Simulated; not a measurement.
# Cs on Au(111): change of the work function, part 2 of 2

How does one ordered layer of Cs (fcc site) change the work function of Au(111), and what dipole does each adsorbate carry?

Plane-wave DFT, PBE, built-in PAW.

So far, work function, upper face (eV): step 2 (the clean slab) 5.16; step 3 (the covered slab) 1.69; step 5 (the slab at 0.25 ML, atoms frozen) 1.70; step 6 (the substrate of the 0.25 ML cell alone) 5.20; step 7 (the adsorbate layer of the 0.25 ML cell alone) 2.18.

## Step 9: Varying the input

This step: plane-wave DFT, PBE, built-in PAW.

System of this step: Cs/Au(111). The cell holds 17 atoms: 16 Au and 1 Cs. Its edges and angles: a = 5.770 Å, b = 5.770 Å, c = 28.918 Å, α = 90.0°, β = 90.0°, γ = 60.0°. Vacuum lies along c.

A run with a changed input: it repeats the earlier run at 0.25 ML with scf.n_extra_bands to 8, scf.occupations.width from 0.1 removed and scf.occupations.method from fermi_dirac to tetrahedron; its output block differs too.

Input file input.yaml:

```yaml
crystal:
  lattice:
    - [5.7699913344, 0.0, 0.0]
    - [2.8849956672, 4.9969590752, 0.0]
    - [0.0, 0.0, 28.9177893415]
  atoms:
    - { symbol: Au, position: [0.0, 0.0, 0.3112271099] }
    - { symbol: Au, position: [0.1666666667, 0.1666666667, 0.3926852417] }
    - { symbol: Au, position: [0.3333333333, 0.3333333333, 0.4769588197] }
    - { symbol: Au, position: [0.0, 0.0, 0.5633933222] }
    - { symbol: Au, position: [0.0, 0.5, 0.3112271099] }
    - { symbol: Au, position: [0.1666666667, 0.6666666667, 0.3926852417] }
    - { symbol: Au, position: [0.3333333333, 0.8333333333, 0.4769588197] }
    - { symbol: Au, position: [0.0, 0.5, 0.5633933222] }
    - { symbol: Au, position: [0.5, 0.0, 0.3112271099] }
    - { symbol: Au, position: [0.6666666667, 0.1666666667, 0.3926852417] }
    - { symbol: Au, position: [0.8333333333, 0.3333333333, 0.4769588197] }
    - { symbol: Au, position: [0.5, 0.0, 0.5633933222] }
    - { symbol: Au, position: [0.5, 0.5, 0.3112271099] }
    - { symbol: Au, position: [0.6666666667, 0.6666666667, 0.3926852417] }
    - { symbol: Au, position: [0.8333333333, 0.8333333333, 0.4769588197] }
    - { symbol: Au, position: [0.5, 0.5, 0.5633933222] }
    - { symbol: Cs, position: [0.1666666667, 0.1666666667, 0.6887728901] }
kpoints:
  mp_grid: { grid: [6, 6, 1] }
hamiltonian:
  xc: pbe
scf:
  occupations: { method: tetrahedron }
  convergence: { dr2_threshold: 1.0e-08 }
  n_extra_bands: 8
efield:
  axis: 3
  dipole_correction: true
  ramp_position: 0.97
  ramp_width: 0.06
relax:
  f_tol: 0.02
  max_steps: 60
  constraints: [{ sites: [0, 1, 4, 5, 8, 9, 12, 13] }]
output:
  bader: true
  dos: { projected: true, e_range: [-8, 4] }
  write_potential: true
  write_density: true
  volumetric_format: npy
```

Launch:

```
$ dft run input.yaml --threads 4 --pin off --max-ram 6144MiB --backend cpu --events-out ev --progress --plain --runs-dir out
```

Run time: 4.6 min. Hardware: 4 threads of Arm Neoverse V2, shared host; peak memory 2.9 GiB; 18 min of CPU time.

Relaxation path:

| step | energy less that of the first step (eV) | largest force component (eV/Å) |
| --- | --- | --- |
| 1 | 0.0000 | 0.5937 |
| 2 | -0.0915 | 0.5569 |
| 3 | -0.1905 | 0.3926 |
| 4 | -0.3064 | 0.1240 |
| 5 | -0.3117 | 0.0498 |
| 6 | -0.3145 | 0.0185 |
| 7 | -0.3158 | 0.0029 |

The run keeps the 6 symmetry operations that it works with, so distortions that break them were not tested.

The atoms that moved most (Å):

| atom | dx | dy | dz | length |
| --- | --- | --- | --- | --- |
| Cs17 | 0.000 | 0.000 | -0.641 | 0.641 |
| Au16 | 0.000 | 0.000 | 0.170 | 0.170 |
| Au15 | 0.000 | 0.000 | -0.049 | 0.049 |
| Au4 | -0.014 | -0.008 | -0.030 | 0.034 |
| Au12 | 0.014 | -0.008 | -0.030 | 0.034 |
| Au8 | 0.000 | 0.016 | -0.030 | 0.034 |
| Au11 | -0.007 | 0.004 | -0.003 | 0.008 |
| Au7 | 0.000 | -0.008 | -0.003 | 0.008 |

Final coordinates:

```cif
data_structure
_symmetry_space_group_name_H-M 'P 1'
_symmetry_Int_Tables_number 1
_cell_length_a 5.7700
_cell_length_b 5.7700
_cell_length_c 28.9178
_cell_angle_alpha 90.000
_cell_angle_beta 90.000
_cell_angle_gamma 60.000
_cell_volume 833.77
loop_
_atom_site_label
_atom_site_type_symbol
_atom_site_fract_x
_atom_site_fract_y
_atom_site_fract_z
_atom_site_occupancy
Au1 Au 0.00000 0.00000 0.31123 1
Au2 Au 0.16667 0.16667 0.39269 1
Au3 Au 0.33413 0.33413 0.47686 1
Au4 Au 0.99843 0.99843 0.56235 1
Au5 Au 0.00000 0.50000 0.31123 1
Au6 Au 0.16667 0.66667 0.39269 1
Au7 Au 0.33413 0.83175 0.47686 1
Au8 Au 0.99843 0.50314 0.56235 1
Au9 Au 0.50000 0.00000 0.31123 1
Au10 Au 0.66667 0.16667 0.39269 1
Au11 Au 0.83175 0.33413 0.47686 1
Au12 Au 0.50314 0.99843 0.56235 1
Au13 Au 0.50000 0.50000 0.31123 1
Au14 Au 0.66667 0.66667 0.39269 1
Au15 Au 0.83333 0.83333 0.47527 1
Au16 Au 0.50000 0.50000 0.56926 1
Cs17 Cs 0.16667 0.16667 0.66661 1
```

Numbers from this step:

```
work function, upper face      : 1.658 eV
work function, lower face      : 5.117 eV
dipole along the normal        : 0.5512 e·Å
step between the vacuum levels : -3.459 eV
```

The density of states has structure finer than the step of the table below, so its rows give means over 0.25 eV, whole bins alone (the curve runs from -8 to 1.11 eV). Peaks (eV: height): -4.780: 53.5, -4.210: 63.3, -4.120: 55.0, -4.000: 76.6, -3.280: 83.4, -2.230: 56.6, -2.020: 53.9.

The density of states by energy, zero at the Fermi level; means over each step:

energy (eV), density of states (states/eV a cell) and a bar:
```
    -7.75        3.0 #
    -7.50        2.1 
    -7.25        3.2 #
    -7.00        3.7 #
    -6.75        9.5 #####
    -6.50       16.3 #########
    -6.25       19.9 ############
    -6.00       31.6 ###################
    -5.75       25.5 ###############
    -5.50       17.8 ##########
    -5.25       26.1 ################
    -5.00       25.8 ################
    -4.75       37.3 #######################
    -4.50       33.4 #####################
    -4.25       46.4 #############################
    -4.00       47.5 ##############################
    -3.75       31.9 ####################
    -3.50       29.1 ##################
    -3.25       40.9 ##########################
    -3.00       31.8 ####################
    -2.75       43.3 ###########################
    -2.50       32.4 ####################
    -2.25       39.5 #########################
    -2.00       41.3 ##########################
    -1.75       19.9 ############
    -1.50        7.3 ###
    -1.25        5.3 ##
    -1.00        8.8 ####
    -0.75        3.3 #
    -0.50        3.4 #
    -0.25        3.3 #
     0.00       10.1 #####
     0.25        5.3 ##
     0.50        6.2 ###
     0.75        8.1 ####
```

Projected DOS per atom over height of the atomic layer and energy from the Fermi level. Layers: Au4 Au4 Au4 Au4 Cs from below.

Values in states/eV, 22 rows by 5 columns, each cell a mean:
```
0.16 0.21 0.17 0.15 0.90
0.24 0.20 0.18 0.29 0.71
0.43 0.39 0.42 0.38 0.53
0.16 0.18 0.18 0.15 0.23
0.24 0.18 0.18 0.24 0.18
0.40 0.33 0.37 0.40 0.16
0.85 0.74 0.68 0.54 0.07
2.61 2.86 2.52 1.56 0.08
2.31 1.99 2.07 2.42 0.06
2.95 1.73 2.16 3.30 0.10
2.25 1.50 2.15 2.81 0.08
2.37 1.31 1.48 2.47 0.06
3.18 2.61 2.52 3.20 0.05
2.15 2.37 2.18 2.34 0.02
1.40 1.98 2.30 1.84 0.02
1.33 1.27 1.59 1.52 0.01
1.28 1.91 1.79 1.50 0.02
1.35 2.34 1.77 1.02 0.03
0.63 1.40 1.08 0.42 0.03
0.33 0.57 0.43 0.26 0.03
0.13 0.20 0.20 0.12 0.02
0.12 0.23 0.20 0.09 0.02
```
Columns: height of the atomic layer (Å) from 9 to 19.3 (not evenly spaced); rows upwards: energy from the Fermi level (eV) from -7.96 to 1.04.

| quantity | this run | earlier run | difference |
| --- | --- | --- | --- |
| work function, upper face (eV) | 1.658 | 1.694 | -0.036 |
| work function, lower face (eV) | 5.117 | 5.156 | -0.039 |
| dipole along the normal (e·Å) | 0.5512 | 0.5516 | -4.7e-4 |

What moves beyond 0.01 in its unit (for the dipole 0.5 % and 5e-5 e·Å): work function, lower face (-0.039 eV) and work function, upper face (-0.036 eV).

## Step 10: Varying the input

System of this step: Au(111). The cell holds 4 atoms: 4 Au. Cell: a = 2.885 Å, b = 2.885 Å, c = 25.067 Å, α = 90.0°, β = 90.0°, γ = 60.0°. Vacuum lies along c.

Another changed input: it repeats the earlier run at 0 ML with efield.dipole_correction from true to false and efield.amplitude to 0.1.

Input file input.yaml:

```yaml
crystal:
  lattice:
    - [2.8849956672, 0.0, 0.0]
    - [1.4424978336, 2.4984795376, 0.0]
    - [0.0, 0.0, 25.0667672949]
  atoms:
    - { symbol: Au, position: [0.0, 0.0, 0.3590411118] }
    - { symbol: Au, position: [0.3333333333, 0.3333333333, 0.4530137039] }
    - { symbol: Au, position: [0.6666666667, 0.6666666667, 0.5469862961] }
    - { symbol: Au, position: [0.0, 0.0, 0.6409588882] }
kpoints:
  mp_grid: { grid: [12, 12, 1] }
hamiltonian:
  xc: pbe
scf:
  occupations: { method: fermi_dirac, width: 0.1 }
  convergence: { dr2_threshold: 1.0e-08 }
efield:
  axis: 3
  dipole_correction: false
  ramp_position: 0.97
  ramp_width: 0.06
  amplitude: 0.1
relax:
  f_tol: 0.02
  max_steps: 60
  constraints: [{ sites: [0, 1] }]
output:
  write_potential: true
  write_density: true
  volumetric_format: npy
```

Run time: 11 s. Hardware: 4 threads; peak memory 0.5 GiB.

| quantity | this run | earlier run | difference |
| --- | --- | --- | --- |
| dipole along the normal (e·Å) | 0.06486 | -0.002857 | 0.068 |

The applied field differs between the two, so the dipoles differ in any case.

With the dipole correction off, the periodic images add a field of their own to the typed one.

These numbers are not those of the isolated slab.

## Step 11: Results

```
work function of the clean face                                                           : 5.16 eV
work function at 0.25 ML                                                                  : 1.69 eV
dipole per adsorbate at 0.25 ML, positive end outwards                                    : 2.70 D
step of the potential from the moved charge at 0.25 ML, upper less lower side, atoms held : -3.56 eV
```

In words: Cs lowers the work function of Au(111) at the lowest coverage, by 3.47 eV: the adsorbate layer has its positive end outwards. One coverage alone was completed, so no trend follows. The slab has 4 layers, at the tabulated experimental lattice constant, one starting site was run, and quantum-size effects of a slab this thin can reach one or two tenths of an eV.

[Logs are printed without paths, hosts, clocks, repeated set-up lines and the standing remarks that a program may print on its own settings, such as how far it seeks lower states.]

[Hosts, paths, dates, database ids (printed as entryN), source tags and the programs' standing remarks are cut or masked in the printed files.]

[Maps of the electrostatic potential energy from the program leave out the sawtooth potential of an applied field or a dipole correction, so their vacuum need not be flat; planar profiles and work functions include it.]

[The density of states shown here was stored with 400 of the rows of the run's finer table, so its peaks can read low, often by over a quarter, or be missed, and its means over a window can be off by a tenth or more.]
